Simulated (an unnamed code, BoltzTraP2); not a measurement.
# BiN (invented, h-BN type): deformation potentials from strained cells

Aim: how do the band edges of BiN (invented, h-BN type) move and split under small strains? The cell was relaxed beforehand at this level; its volume lies 1.4 % over that of the starting entry.

Calculated with the unnamed code; DFT PBE+D4, scalar-relativistic, plane waves, PAW.

## Step 1: The starting structure

The structure is hexagonal, space group P6_3/mmc (No. 194). Conventional cell: a = 4.171 Å, b = 4.171 Å, c = 5.177 Å, α = 90.00°, β = 90.00°, γ = 120.00°. Nearest to Bi lie 5 N at 2.41 to 2.59 Å. N has 5 Bi at 2.41 to 2.59 Å nearest. Farther neighbours and most contacts between anions are not listed.

## Step 2: Tight relaxation

The runs that follow take small differences, which need a base closer to rest than an ordinary relaxation gives.

Contents of input.yaml:

```yaml
crystal:
  lattice:
    - [4.1710953423, 0.0, 0.0]
    - [-2.0855476711, 3.6122745281, 0.0]
    - [0.0, 0.0, 5.1772681667]
  atoms:
    - { symbol: Bi, position: [0.3333333333, 0.6666666667, 0.25] }
    - { symbol: Bi, position: [0.6666666667, 0.3333333333, 0.75] }
    - { symbol: "N", position: [0.6666666667, 0.3333333333, 0.25] }
    - { symbol: "N", position: [0.3333333333, 0.6666666667, 0.75] }
kpoints:
  mp_grid: { grid: [12, 12, 8] }
hamiltonian:
  xc: pbe
  dispersion: d4
scf:
  occupations: { method: fermi_dirac, width: 0.025 }
output:
  forces: true
  stress: true
  eigenvalues: true
relax:
  adjacent_minimum: "off"
  f_tol: 0.001
  max_steps: 60
  cell: { stress_tol: 0.01 }
```

Command:

```bash
$ dft run input.yaml --threads 2 --pin off --max-ram 5120MiB --backend cpu --events-out ev --progress --plain --runs-dir out
```

Numbers of over 12 decimals in the logs are rounded to 6 here.

Output:

```text
Engine: dft, aarch64-unknown-linux-gnu
Pseudopotentials: kind: paw
Pseudopotential: Bi, paw, valence charge 15, recommended cutoff 420 eV (normal), Bi.paw
Pseudopotential: N, paw, valence charge 5, recommended cutoff 420 eV (normal), N.paw
Functional definition: PBE
  parameter kappa = 0.804
  parameter beta = 0.066725
  exchange = pbe_x(kappa = kappa, mu = beta*pi^2/3)
[...]
cell:  # Å, volume = 78.0056 Å³
    - [4.171367, -2.8869421606520618e-11, 0.0]
    - [-2.085684, 3.612510, 0.0]
    - [0.0, 0.0, 5.176527]
  atoms:
    - { symbol: Bi, position: [0.333333, 0.666667, 0.250000] }
    - { symbol: Bi, position: [0.666667, 0.333333, 0.750000] }
    - { symbol: N, position: [0.666667, 0.333333, 0.250000] }
    - { symbol: N, position: [0.333333, 0.666667, 0.750000] }
[key lines of the parts left out:]
SCF converged after 7 iterations
Free energy (F): -25559.390833 eV
Fermi energy:    11.404179 eV
P = ⅓ Tr σ = -0.0013 GPa (-0.013 kbar)
```

Elapsed: 20 s, on 2 threads of Arm Neoverse V1, shared host; peak memory 0.45 GiB; 40 s of CPU time.

Little changed from the start: no atom moved by 0.005 Å and no cell edge by 0.1 %.

Numbers from this step:

```
free energy                         : -25559.3908 eV
energy at zero smearing             : -25559.3907 eV
pressure                            : -0.001323 GPa
energy per atom                     : -6389.8477 eV
volume per atom                     : 19.50 Å³
VBM k                               : 0.3333, 0.3333, -0.5
CBM k                               : 0.3333, 0.3333, -0.5
gap on the ground-state mesh        : 0.01077 eV
direct gap on the ground-state mesh : 0.01077 eV
```

## Step 3: Curvature at the band edges

Central differences along 13 directions give the curvature at each extremum. Two step lengths are used, which the caption names.

Contents of input.yaml:

```yaml
crystal:
  lattice:
    - [4.171367372, 0.0, 0.0]
    - [-2.085683686, 3.6125101127, 0.0]
    - [0.0, 0.0, 5.1765273308]
  atoms:
    - { symbol: Bi, position: [0.3333333333, 0.6666666667, 0.25] }
    - { symbol: Bi, position: [0.6666666667, 0.3333333333, 0.75] }
    - { symbol: "N", position: [0.6666666667, 0.3333333333, 0.25] }
    - { symbol: "N", position: [0.3333333333, 0.6666666667, 0.75] }
kpoints:
  mp_grid: { grid: [12, 12, 8] }
hamiltonian:
  xc: pbe
  dispersion: d4
scf:
  occupations: { method: fermi_dirac, width: 0.025 }
  n_extra_bands: 10
output:
  eigenvalues: true
  eigenstates:
    kpoints:
      - [0.333333333, 0.333333333, -0.5]
      - [0.338644483, 0.330677758, -0.5]
      - [0.333333333, 0.337932924, -0.5]
      - [0.333333333, 0.333333333, -0.493409041]
      - [0.337088883, 0.33470796, -0.5]
      - [0.337088883, 0.328203156, -0.5]
      - [0.337088883, 0.331455558, -0.495339488]
      - [0.337088883, 0.331455558, -0.504660512]
      [... 151 more points cut here ...]
checkpoint:
  read: start.run
  write: ck
  compress: false
  write_wavefunctions: false
  write_every: 100000
```

Output:

```text
Warning: checkpoint.read: basis.xc_grid differs: saved 2, current 1 (points along each axis for each point of the dense box; where the key is left out runs that use forces, runs that use the stress, dielectric runs by a finite field, finite-displacement phonons, runs of phonons.displacement_patterns under a GGA or a meta-GGA, phonons by method: dfpt, dielectric runs by the response, runs on support functions, runs on [...]
[...]
--- Band table (eV; the first three rows and the last of 95) ---
  k-point 0: bands = [... 16 lower, 7.0576, 8.7058, 8.7058, 8.8065, 13.0018, 13.0018, 14.7560, 14.7560, ... 6 higher]
  k-point 1: bands = [... 16 lower, 7.1196, 8.6506, 8.6506, 9.0666, 12.9933, 12.9933, 14.6054, 14.6054, ... 6 higher]
  k-point 2: bands = [... 16 lower, 7.2987, 8.4848, 8.4848, 9.6724, 13.0111, 13.0111, 14.2337, 14.2337, ... 6 higher]
  k-point 94: bands = [... 16 lower, 9.2984, 9.2984, 11.3991, 11.3991, 11.4098, 11.4098, 14.3960, 14.3960, ... 6 higher]
[key lines of the parts left out:]
SCF converged after 2 iterations
Free energy (F): -25559.390837 eV
Fermi energy:    11.404184 eV
```

The job ended after 12 s (2 threads; peak memory 0.43 GiB).

Numbers from this step:

| Property | Result |
| --- | --- |
| gap | 0.0108 eV |
| gap on the ground-state mesh | 0.01076 eV |
| direct gap on the ground-state mesh | 0.01076 eV |
| least direct gap at the extrema | 0.0108 eV |

Principal masses from central differences at 0.008 and 0.03 1/Å; none where several bands meet, where no mass tensor could be fitted or where the gap at the point is too small for a parabola. Band extrema:

```tsv
band	point	k1	k2	k3	valleys in the zone	degeneracy	E - E_VBM (eV)	direct gap there (eV)	m1 (m_e)	m2 (m_e)	m3 (m_e)	DOS mass of one valley (m_e)	conductivity mass (m_e)	non-parabolicity (1/eV)
conduction	H	0.3333	0.3333	-0.5	2	2	0.0108	0.0108	-	-	-	-	-	-
conduction	Γ-K 0.46	0.1527	0.1527	0	6	1	0.6596	2.347	0.362	0.523	6.99	1.1	0.623	-
valence	H	0.3333	0.3333	-0.5	2	2	0	0.0108	-	-	-	-	-	-
```

The refined gap is 0.011 eV, within a few meV of the value on the ground-state mesh. Spin–orbit coupling is left out, and with these heavy atoms it can move the edges and change the masses.

## Step 4: Strained cell: uniform, +0.5 %

Uniform scaling of the cell gives the volume potentials and the stiffness against it.

The cell differs from the one that the last finished run ended in (a 4.171 → 4.192 Å, b 4.171 → 4.192 Å, c 5.177 → 5.202 Å).

Contents of input.yaml:

```yaml
crystal:
  lattice:
    - [4.1922242089, 0.0, 0.0]
    - [-2.0961121044, 3.6305726633, 0.0]
    - [0.0, 0.0, 5.2024099675]
  atoms:
    - { symbol: Bi, position: [0.3333333333, 0.6666666667, 0.25] }
    - { symbol: Bi, position: [0.6666666667, 0.3333333333, 0.75] }
    - { symbol: "N", position: [0.6666666667, 0.3333333333, 0.25] }
    - { symbol: "N", position: [0.3333333333, 0.6666666667, 0.75] }
kpoints:
  mp_grid: { grid: [9, 9, 6] }
hamiltonian:
  xc: pbe
  dispersion: d4
scf:
  occupations: { method: fermi_dirac, width: 0.025 }
  n_extra_bands: 8
output:
  forces: true
  stress: true
  eigenvalues: true
  eigenstates:
    kpoints:
      - [0.333333333, 0.333333333, 0.5]
      - [-0.305462297, 0.152731148, 0.0]
      - [-0.152731148, -0.152731148, 0.0]
      - [-0.152731148, 0.305462297, 0.0]
      - [0.333333333, 0.333333333, 0.5]
  write_potential: true
  volumetric_format: npy
```

Output:

```text
[...]
Crystal: 4 atoms, lattice volume = 79.182 Å³
Basis set: ecut = 420 eV, 1523 PW (Γ), exchange–correlation on 60×60×72 points (8 copies of the dense FFT grid, shifted against one another)
Bands: 28, of which v1, the nominal top of the filled ones, is band 20 counted from 1 (19 counted from 0)
Symmetry: 24 space group operations
[...]
k-points: 48 of 486
[...]
k-point 0: bands = [... 16 lower, 6.8837, 8.5120, 8.5120, 8.6228, 12.7460, 12.7460, 14.4657, 14.4657, ... 4 higher]
  k-point 1: bands = [... 16 lower, 6.9918, 8.4142, 8.4142, 9.0498, 12.7385, 12.7385, 14.2170, 14.2170, ... 4 higher]
  k-point 2: bands = [... 16 lower, 7.2922, 8.1267, 8.1267, 9.7948, 12.8262, 12.8262, 13.2655, 13.6721, ... 4 higher]
  k-point 47: bands = [... 16 lower, 9.1017, 9.1017, 11.1355, 11.1355, 11.1376, 11.1376, 14.1520, 14.1520, ... 4 higher]
[key lines of the parts left out:]
SCF converged after 7 iterations
Free energy (F): -25559.379927 eV
Fermi energy:    11.136566 eV
P = ⅓ Tr σ = -1.4715 GPa (-14.715 kbar)
```

The job ended after 4.1 s (2 threads; peak memory 0.38 GiB; 7.9 s of CPU time).

From the run's Fermi level; bands 1 to 20 are filled. Levels at the listed points:

```tsv
k1	k2	k3	band 18 (eV)	band 19 (eV)	band 20 (eV)	band 21 (eV)	band 22 (eV)	band 23 (eV)
0.3333	0.3333	0.5	-2.035	-0.001	-0.001	0.0011	0.0011	3.015
-0.3055	0.1527	0	-3.127	-2.909	-1.652	0.6866	2.742	3.259
-0.1527	-0.1527	0	-3.127	-2.909	-1.652	0.6866	2.742	3.259
-0.1527	0.3055	0	-3.127	-2.909	-1.652	0.6866	2.742	3.259
0.3333	0.3333	0.5	-2.035	-0.001	-0.001	0.0011	0.0011	3.015
```

The pressure is -1.47 GPa.

The run ends at a pressure of -1.47 GPa.

## Step 5: Strained cell: uniform, -0.5 %

The same strain reversed: the difference of the two runs gives the linear term.

The cell differs from the one that the last finished run ended in (a 4.192 → 4.151 Å, b 4.192 → 4.151 Å, c 5.202 → 5.151 Å).

input.yaml: that of step 4 with these lines changed.

```diff
@@ -2,5 +2,5 @@
   lattice:
-    - [4.1922242089, 0.0, 0.0]
-    - [-2.0961121044, 3.6305726633, 0.0]
-    - [0.0, 0.0, 5.2024099675]
+    - [4.1505105352, 0.0, 0.0]
+    - [-2.0752552676, 3.5944475621, 0.0]
+    - [0.0, 0.0, 5.1506446942]
   atoms:
```

Output:

```text
[...]
Crystal: 4 atoms, lattice volume = 76.841 Å³
Basis set: ecut = 420 eV, 1487 PW (Γ), exchange–correlation on 60×60×72 points (8 copies of the dense FFT grid, shifted against one another)
Bands: 28, of which v1, the nominal top of the filled ones, is band 20 counted from 1 (19 counted from 0)
Symmetry: 24 space group operations
[...]
k-points: 48 of 486
[...]
k-point 0: bands = [... 16 lower, 7.2339, 8.9023, 8.9023, 8.9930, 13.2625, 13.2625, 15.0511, 15.0511, ... 4 higher]
  k-point 1: bands = [... 16 lower, 7.3454, 8.8036, 8.8036, 9.4502, 13.2507, 13.2507, 14.7852, 14.7852, ... 4 higher]
  k-point 2: bands = [... 16 lower, 7.6549, 8.5116, 8.5116, 10.2451, 13.3340, 13.3340, 13.8640, 14.2096, ... 4 higher]
  k-point 47: bands = [... 16 lower, 9.4984, 9.4984, 11.6672, 11.6672, 11.6878, 11.6878, 14.6430, 14.6430, ... 4 higher]
[key lines of the parts left out:]
SCF converged after 7 iterations
Free energy (F): -25559.379400 eV
Fermi energy:    11.677419 eV
P = ⅓ Tr σ = 1.6313 GPa (16.313 kbar)
```

Elapsed: 4.1 s, on 2 threads; peak memory 0.38 GiB; 7.9 s of CPU time.

From the run's Fermi level; bands 1 to 20 are filled. Levels at the listed points:

```tsv
k1	k2	k3	band 18 (eV)	band 19 (eV)	band 20 (eV)	band 21 (eV)	band 22 (eV)	band 23 (eV)
0.3333	0.3333	0.5	-2.179	-0.0102	-0.0102	0.0103	0.0103	2.966
-0.3055	0.1527	0	-3.31	-3.017	-1.734	0.6203	2.773	3.289
-0.1527	-0.1527	0	-3.31	-3.017	-1.734	0.6203	2.773	3.289
-0.1527	0.3055	0	-3.31	-3.017	-1.734	0.6203	2.773	3.289
0.3333	0.3333	0.5	-2.179	-0.0102	-0.0102	0.0103	0.0103	2.966
```

The pressure is 1.63 GPa.

The run ends at a pressure of 1.63 GPa.

## Step 6: Strained cell: along x, +0.5 %

A stretch along x gives the potentials and stresses for that axis.

The cell differs from the one that the last finished run ended in (a 4.151 → 4.192 Å, b 4.151 → 4.177 Å, c 5.151 → 5.177 Å).

input.yaml: that of step 5 with these lines changed.

```diff
@@ -2,5 +2,5 @@
   lattice:
-    - [4.1505105352, 0.0, 0.0]
-    - [-2.0752552676, 3.5944475621, 0.0]
-    - [0.0, 0.0, 5.1506446942]
+    - [4.1922242089, 0.0, 0.0]
+    - [-2.0961121044, 3.6125101127, 0.0]
+    - [0.0, 0.0, 5.1765273308]
   atoms:
@@ -31 +31,5 @@
   volumetric_format: npy
+relax:
+  adjacent_minimum: "off"
+  f_tol: 0.002
+  max_steps: 30
```

Output:

```text
[...]
--- Relaxed structure (5 steps of the walk, 4 accepted, 0 SCFs on fresh bases) ---
  F+E_penalty+E_count = -25559.38453191 eV   max|allowed force component| = 1.098e-3 eV/Å
  atoms:
    - { symbol: Bi, position: [0.332857, 0.665713, 0.25] }
    - { symbol: Bi, position: [0.667143, 0.334287, 0.75] }
    - { symbol: N, position: [0.666285, 0.332570, 0.25] }
    - { symbol: N, position: [0.333715, 0.667430, 0.75] }
[key lines of the parts left out:]
SCF converged after 4 iterations
Free energy (F): -25559.384532 eV
Fermi energy:    11.319034 eV
P = ⅓ Tr σ = -0.4904 GPa (-4.904 kbar)
```

It took 30 s on 2 threads; peak memory 0.46 GiB.

Hardly anything moved in the relaxation; the energy changed by under 0.2 meV an atom.

From the run's Fermi level; bands 1 to 20 are filled. Levels at the listed points:

```tsv
k1	k2	k3	band 18 (eV)	band 19 (eV)	band 20 (eV)	band 21 (eV)	band 22 (eV)	band 23 (eV)
0.3333	0.3333	0.5	-2.082	-0.0174	-0.0174	0.0175	0.0175	2.99
-0.3055	0.1527	0	-3.204	-2.948	-1.676	0.6745	2.739	3.234
-0.1527	-0.1527	0	-3.207	-2.958	-1.684	0.641	2.752	3.258
-0.1527	0.3055	0	-3.207	-2.958	-1.684	0.641	2.752	3.258
0.3333	0.3333	0.5	-2.082	-0.0174	-0.0174	0.0175	0.0175	2.99
```

## Step 7: Strained cell: along x, -0.5 %

The opposite sign, so that central differences cancel the even orders.

The cell differs from the one that the last finished run ended in (a 4.192 → 4.151 Å, b 4.177 → 4.166 Å, γ 120.1 → 119.9°).

input.yaml: that of step 6 with these lines changed.

```diff
@@ -2,4 +2,4 @@
   lattice:
-    - [4.1922242089, 0.0, 0.0]
-    - [-2.0961121044, 3.6125101127, 0.0]
+    - [4.1505105352, 0.0, 0.0]
+    - [-2.0752552676, 3.6125101127, 0.0]
     - [0.0, 0.0, 5.1765273308]
```

Output:

```text
[...]
Crystal: 4 atoms, lattice volume = 77.616 Å³
Basis set: ecut = 420 eV, 1487 PW (Γ), exchange–correlation on 60×60×72 points (8 copies of the dense FFT grid, shifted against one another)
Bands: 28, of which v1, the nominal top of the filled ones, is band 20 counted from 1 (19 counted from 0)
Symmetry: 8 space group operations
[...]
--- Relaxed structure (4 steps of the walk, 3 accepted, 0 SCFs on fresh bases) ---
  F+E_penalty+E_count = -25559.38470036 eV   max|allowed force component| = 2.933e-4 eV/Å
  atoms:
    - { symbol: Bi, position: [0.333810, 0.667621, 0.250000] }
    - { symbol: Bi, position: [0.666190, 0.332379, 0.750000] }
    - { symbol: N, position: [0.666972, 0.333944, 0.250000] }
    - { symbol: N, position: [0.333028, 0.666056, 0.750000] }
[key lines of the parts left out:]
SCF converged after 5 iterations
Free energy (F): -25559.384700 eV
Fermi energy:    11.490062 eV
P = ⅓ Tr σ = 0.5554 GPa (5.554 kbar)
```

It took 26 s on 2 threads; peak memory 0.46 GiB.

Hardly anything moved in the relaxation; the energy changed by under 0.2 meV an atom.

From the run's Fermi level; bands 1 to 20 are filled. Levels at the listed points:

```tsv
k1	k2	k3	band 18 (eV)	band 19 (eV)	band 20 (eV)	band 21 (eV)	band 22 (eV)	band 23 (eV)
0.3333	0.3333	0.5	-2.13	-0.0195	-0.0195	0.0196	0.0196	2.991
-0.3055	0.1527	0	-3.23	-2.978	-1.71	0.6331	2.773	3.318
-0.1527	-0.1527	0	-3.227	-2.965	-1.701	0.669	2.765	3.291
-0.1527	0.3055	0	-3.227	-2.965	-1.701	0.669	2.765	3.291
0.3333	0.3333	0.5	-2.13	-0.0195	-0.0195	0.0196	0.0196	2.991
```

## Step 8: Strained cell: along z, +0.5 %

A stretch along z gives the potentials and stresses for that axis.

The cell differs from the one that the last finished run ended in (a 4.151 → 4.171 Å, c 5.177 → 5.202 Å; other edges change by under 0.2 %).

input.yaml: that of step 7 with these lines changed.

```diff
@@ -2,5 +2,5 @@
   lattice:
-    - [4.1505105352, 0.0, 0.0]
-    - [-2.0752552676, 3.6125101127, 0.0]
-    - [0.0, 0.0, 5.1765273308]
+    - [4.171367372, 0.0, 0.0]
+    - [-2.085683686, 3.6125101127, 0.0]
+    - [0.0, 0.0, 5.2024099675]
   atoms:
@@ -31,5 +31 @@
   volumetric_format: npy
-relax:
-  adjacent_minimum: "off"
-  f_tol: 0.002
-  max_steps: 30
```

Output:

```text
[...]
Crystal: 4 atoms, lattice volume = 78.396 Å³
Basis set: ecut = 420 eV, 1511 PW (Γ), exchange–correlation on 60×60×72 points (8 copies of the dense FFT grid, shifted against one another)
Bands: 28, of which v1, the nominal top of the filled ones, is band 20 counted from 1 (19 counted from 0)
Symmetry: 24 space group operations
[...]
k-points: 48 of 486
[...]
k-point 0: bands = [... 16 lower, 7.0120, 8.6278, 8.6278, 8.7743, 12.9401, 12.9401, 14.6624, 14.6624, ... 4 higher]
  k-point 1: bands = [... 16 lower, 7.1194, 8.5307, 8.5307, 9.1984, 12.9329, 12.9329, 14.4120, 14.4120, ... 4 higher]
  k-point 2: bands = [... 16 lower, 7.4176, 8.2456, 8.2456, 9.9266, 13.0205, 13.0205, 13.4203, 13.8653, ... 4 higher]
  k-point 47: bands = [... 16 lower, 9.2227, 9.2227, 11.2948, 11.2948, 11.3163, 11.3163, 14.3220, 14.3220, ... 4 higher]
[key lines of the parts left out:]
SCF converged after 7 iterations
Free energy (F): -25559.384471 eV
Fermi energy:    11.305500 eV
P = ⅓ Tr σ = -0.4674 GPa (-4.674 kbar)
```

It took 4.2 s on 2 threads; peak memory 0.38 GiB; 8.2 s of CPU time.

[end of part 1 of 2]

[Launcher and loader lines and one remark on files are left out of these logs.]

[Logs are printed without paths, hosts, clocks, repeated set-up lines and the standing remarks that a program may print on its own settings, such as how far it seeks lower states.]

[Hosts, paths, dates, database ids (printed as entryN), source tags and the programs' standing remarks are cut or masked in the printed files.]
